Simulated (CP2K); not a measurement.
# Inner-shell spectrum of phenolate, part 3 of 3

Wanted: line positions and strengths at the C K edge of phenolate.

CP2K 2026.2; core excitations of phenolate by linear-response TDDFT with core-valence separation.

So far. Step 4 (GW2X correction, C K edge): Against PBEh(45%) in aug-cc-pVDZ, the leading lines move by +5.76 eV (C2, to 288.54), +5.40 eV (C3, to 286.71), +5.67 eV (C4, to 287.34) and +5.42 eV (C5, to 287.69). Step 6 (GW2X on another functional, C K edge): The closing ENERGY line (-305.012 Ha) differs from the SCF total energy (-306.623 Ha); it is printed after the GW2X step and isn't used here.

### 7. Another basis, C K edge

Level of this step: core excitations by linear-response TDDFT with core-valence separation, all-electron GAPW, PBEh(45%) (CP2K).

Changed: basis from aug-cc-pVDZ to 6-31G*.

run.inp reads:

```
&GLOBAL
  PROJECT mol
  RUN_TYPE ENERGY
  PRINT_LEVEL LOW
  PREFERRED_DIAG_LIBRARY SCALAPACK
&END GLOBAL
&FORCE_EVAL
  &DFT
    BASIS_SET_FILE_NAME EMSL_BASIS_SETS
    POTENTIAL_FILE_NAME POTENTIAL
    AUTO_BASIS RI_XAS MEDIUM
    CHARGE -1
    &MGRID
      CUTOFF 300
      REL_CUTOFF 50
      NGRIDS 5
    &END MGRID
    &QS
      METHOD GAPW
    &END QS
    &POISSON
      PERIODIC NONE
      PSOLVER WAVELET
    &END POISSON
    &SCF
      SCF_GUESS ATOMIC
      EPS_SCF 1.0E-07
      MAX_SCF 60
    &END SCF
    &XC
      &XC_FUNCTIONAL
        &HYB_GGA_XC_PBEH
          _BETA 0.45
        &END HYB_GGA_XC_PBEH
      &END XC_FUNCTIONAL
      &HF
        FRACTION 0.45
        &MEMORY
          MAX_MEMORY 6000
        &END MEMORY
      &END HF
    &END XC
    &XAS_TDP
      &DONOR_STATES
        DEFINE_EXCITED BY_INDEX
        ATOM_LIST 2 3 4 5
        STATE_TYPES 1s 1s 1s 1s
        N_SEARCH 7
        LOCALIZE
      &END DONOR_STATES
      TAMM_DANCOFF T
      N_EXCITED 30
      GRID C 150 200
      &KERNEL
        RI_REGION 3
        &XC_FUNCTIONAL
          &HYB_GGA_XC_PBEH
            _BETA 0.45
          &END HYB_GGA_XC_PBEH
        &END XC_FUNCTIONAL
        &EXACT_EXCHANGE
          FRACTION 0.45
        &END EXACT_EXCHANGE
      &END KERNEL
    &END XAS_TDP
    &LOCALIZE
    &END LOCALIZE
  &END DFT
  &SUBSYS
    &CELL
      ABC 13 13 13
      PERIODIC NONE
    &END CELL
    &TOPOLOGY
      &CENTER_COORDINATES
      &END CENTER_COORDINATES
    &END TOPOLOGY
    &COORD
      O     2.567462    0.939021    0.213675
      C     1.368360    0.496904    0.113582
      C     0.309197    1.237205   -0.545512
      C    -0.993171    0.755939   -0.646328
      C    -1.361260   -0.493522   -0.111453
      C    -0.363344   -1.248010    0.534650
      C     0.945734   -0.785100    0.647007
      H     0.577022    2.209820   -0.967109
      H    -1.748794    1.364803   -1.155671
      H    -2.385005   -0.863177   -0.192556
      H    -0.621648   -2.225529    0.957855
      H     1.705447   -1.388354    1.151859
    &END COORD
    &KIND O
      BASIS_SET 6-31G*
      POTENTIAL ALL
    &END KIND
    &KIND C
      BASIS_SET 6-31G*
      POTENTIAL ALL
    &END KIND
    &KIND H
      BASIS_SET 6-31G*
      POTENTIAL ALL
    &END KIND
  &END SUBSYS
&END FORCE_EVAL
```

Launch:

```console
> OMP_NUM_THREADS=2 cp2k.psmp -i run.inp -o run.out
```

Numbers of over 12 decimals in the logs are rounded to 6 here.

Log:

```text
 [... SCF ...]
 Total energy:                                              -306.544764
 [...]
  # Start of calculations for donor state of type 1s for atom   3 of kind C
    The following localized MO(s) have been associated with the donor state(s)
    based on the overlap with the components of a minimal STO basis:
                                             Spin   MO index     overlap(sum)
                                                1          7          0.99741
[...]
Mulliken population analysis retricted to the associated MO(s) yields:
                                                  Spin  MO index     charge
                                                     1         5      0.998
    Calculations done:
    First singlet XAS excitation energy (eV):                282.454949
  !===========================================================================!
  !     End of TDDFPT driven X-rays absorption spectroscopy calculations      !
  !===========================================================================!
 ENERGY| Total FORCE_EVAL ( QS ) energy [hartree]           -306.544764
```

Wall time 30 s (2 threads of Arm Neoverse V2, shared host); peak memory 1.2 GiB.

Against PBEh(45%) in aug-cc-pVDZ, the leading lines move by +0.21 eV (C2, to 282.99), +0.07 eV (C3, to 281.38) and +0.13 eV (C4, to 281.80). For C5 the rule picks another line of the list in the two runs, so no shift is given. The next line of C2 over the strength cut lies 5.71 eV higher, against 3.29.

```csv
atom,energy (eV),states,"strength, one atom"
C2 (bonded to 2 C and O),282.99,1,0.0641
,288.70,1,0.0024
,288.85,1,0.0106
,288.91,1,0.0152
"C3 (bonded to 2 C and H), 2 alike",281.38,1,0.0407
,283.78,1,0.0016
,284.65,1,0.0249
,286.56,1,0.0096
"C4 (bonded to 2 C and H), 2 alike",281.80,1,0.0515
,284.79,1,0.0290
,287.37,1,0.0040
,288.31,1,0.0048
C5 (bonded to 2 C and H),282.45,1,0.0442
,284.34,1,0.0257
,286.93,1,0.0038
,288.35,1,0.0178
```

### 8. Full TDDFT, C K edge

Changed: the Tamm–Dancoff approximation dropped. The orbitals of the earlier run with this functional and basis are copied in, so most of the SCF is skipped.

run.inp reads:

```
&GLOBAL
  PROJECT mol
  RUN_TYPE ENERGY
  PRINT_LEVEL LOW
  PREFERRED_DIAG_LIBRARY SCALAPACK
&END GLOBAL
&FORCE_EVAL
  &DFT
    BASIS_SET_FILE_NAME EMSL_BASIS_SETS
    POTENTIAL_FILE_NAME POTENTIAL
    AUTO_BASIS RI_XAS MEDIUM
    CHARGE -1
    &MGRID
      CUTOFF 300
      REL_CUTOFF 50
      NGRIDS 5
    &END MGRID
    &QS
      METHOD GAPW
    &END QS
    &POISSON
      PERIODIC NONE
      PSOLVER WAVELET
    &END POISSON
    &SCF
      SCF_GUESS RESTART
      EPS_SCF 1.0E-07
      MAX_SCF 60
    &END SCF
    &XC
      &XC_FUNCTIONAL
        &HYB_GGA_XC_PBEH
          _BETA 0.45
        &END HYB_GGA_XC_PBEH
      &END XC_FUNCTIONAL
      &HF
        FRACTION 0.45
        &MEMORY
          MAX_MEMORY 6000
        &END MEMORY
      &END HF
    &END XC
    &XAS_TDP
      &DONOR_STATES
        DEFINE_EXCITED BY_INDEX
        ATOM_LIST 2 3 4 5
        STATE_TYPES 1s 1s 1s 1s
        N_SEARCH 7
        LOCALIZE
      &END DONOR_STATES
      TAMM_DANCOFF F
      N_EXCITED 30
      GRID C 150 200
      &KERNEL
        RI_REGION 3
        &XC_FUNCTIONAL
          &HYB_GGA_XC_PBEH
            _BETA 0.45
          &END HYB_GGA_XC_PBEH
        &END XC_FUNCTIONAL
        &EXACT_EXCHANGE
          FRACTION 0.45
        &END EXACT_EXCHANGE
      &END KERNEL
    &END XAS_TDP
    &LOCALIZE
    &END LOCALIZE
  &END DFT
  &SUBSYS
    &CELL
      ABC 13 13 13
      PERIODIC NONE
    &END CELL
    &TOPOLOGY
      &CENTER_COORDINATES
      &END CENTER_COORDINATES
    &END TOPOLOGY
    &COORD
      O     2.567462    0.939021    0.213675
      C     1.368360    0.496904    0.113582
      C     0.309197    1.237205   -0.545512
      C    -0.993171    0.755939   -0.646328
      C    -1.361260   -0.493522   -0.111453
      C    -0.363344   -1.248010    0.534650
      C     0.945734   -0.785100    0.647007
      H     0.577022    2.209820   -0.967109
      H    -1.748794    1.364803   -1.155671
      H    -2.385005   -0.863177   -0.192556
      H    -0.621648   -2.225529    0.957855
      H     1.705447   -1.388354    1.151859
    &END COORD
    &KIND O
      BASIS_SET aug-cc-pVDZ
      POTENTIAL ALL
    &END KIND
    &KIND C
      BASIS_SET aug-cc-pVDZ
      POTENTIAL ALL
    &END KIND
    &KIND H
      BASIS_SET aug-cc-pVDZ
      POTENTIAL ALL
    &END KIND
  &END SUBSYS
&END FORCE_EVAL
```

Log:

```text
 [... SCF ...]
 Total energy:                                              -306.606361
 [...]
  # Start of calculations for donor state of type 1s for atom   3 of kind C
    The following localized MO(s) have been associated with the donor state(s)
    based on the overlap with the components of a minimal STO basis:
                                             Spin   MO index     overlap(sum)
                                                1          7          0.97979
[...]
Mulliken population analysis retricted to the associated MO(s) yields:
                                                  Spin  MO index     charge
                                                     1         5      0.976
    Calculations done:
    First singlet XAS excitation energy (eV):                282.222369
  !===========================================================================!
  !     End of TDDFPT driven X-rays absorption spectroscopy calculations      !
  !===========================================================================!
 ENERGY| Total FORCE_EVAL ( QS ) energy [hartree]           -306.606361
```

Elapsed: 32 s, on 2 threads; peak memory 2.2 GiB.

Against PBEh(45%) in aug-cc-pVDZ, the leading lines stay where they were.

### 9. The C K edge level by level

```csv
level,exact exchange (%),C2 (eV),C3 (eV),C4 (eV),C5 (eV)
PBEh(45%),45,282.78,281.31,281.67,282.27*
PBEh(60%),60,286.57,285.51,285.66,286.45
PBEh(45%) + GW2X,45,288.54,286.71,287.34,287.69*
PBEh(60%) + GW2X,60,286.94,285.47,285.90,286.43
```

Leading lines; a star marks one with a weaker line over the strength cut below it.

### 10. Outcome

```
C 1s ionisation energy, PBEh(45%) + GW2X  : C2 288.09, C3 286.23, C4 287.24 and C5 286.51 eV
C K edge, leading lines, PBEh(45%) + GW2X : C2 288.54 eV, C3 286.71 eV, C4 287.34 eV and C5 287.69 eV
```

With GW2X the ionisation energy of C2 follows the functional less (288.09 and 288.32 eV) than the term value does (-0.45 and 1.38 eV). At the C K edge the leading line of C2 moves from 282.8 eV (PBEh(45%)) to 286.6 eV (PBEh(60%)); with GW2X it lies at 288.5 eV (PBEh(45%)) and 286.9 eV (PBEh(60%)). At PBEh(45%) + GW2X the leading lines run from C3 (bonded to 2 C and H) to C2 (bonded to 2 C and O) over 1.83 eV. Lines are vertical, at one geometry, with no vibrational structure. GW2X ionisation energies and lines can be off by 1 to 2 eV either way, and a good line position may hide errors that cancel. These values hold no scalar relativity, about 0.1 eV for C 1s. Rydberg lines, and the discretised continuum above threshold, depend on the basis and the box. The ion (charge -1) is isolated, with no counter-ion or solvent. In an isolated anion many lines lie above the ionisation threshold and are held only by the finite basis.

[Banner, clock and machine lines of the logs are left out without a mark of their own.]

[Logs are printed without paths, hosts, clocks, repeated set-up lines and the standing remarks that a program may print on its own settings, such as how far it seeks lower states.]

[Hosts, paths, dates, database ids (printed as entryN), source tags and the programs' standing remarks are cut or masked in the printed files.]
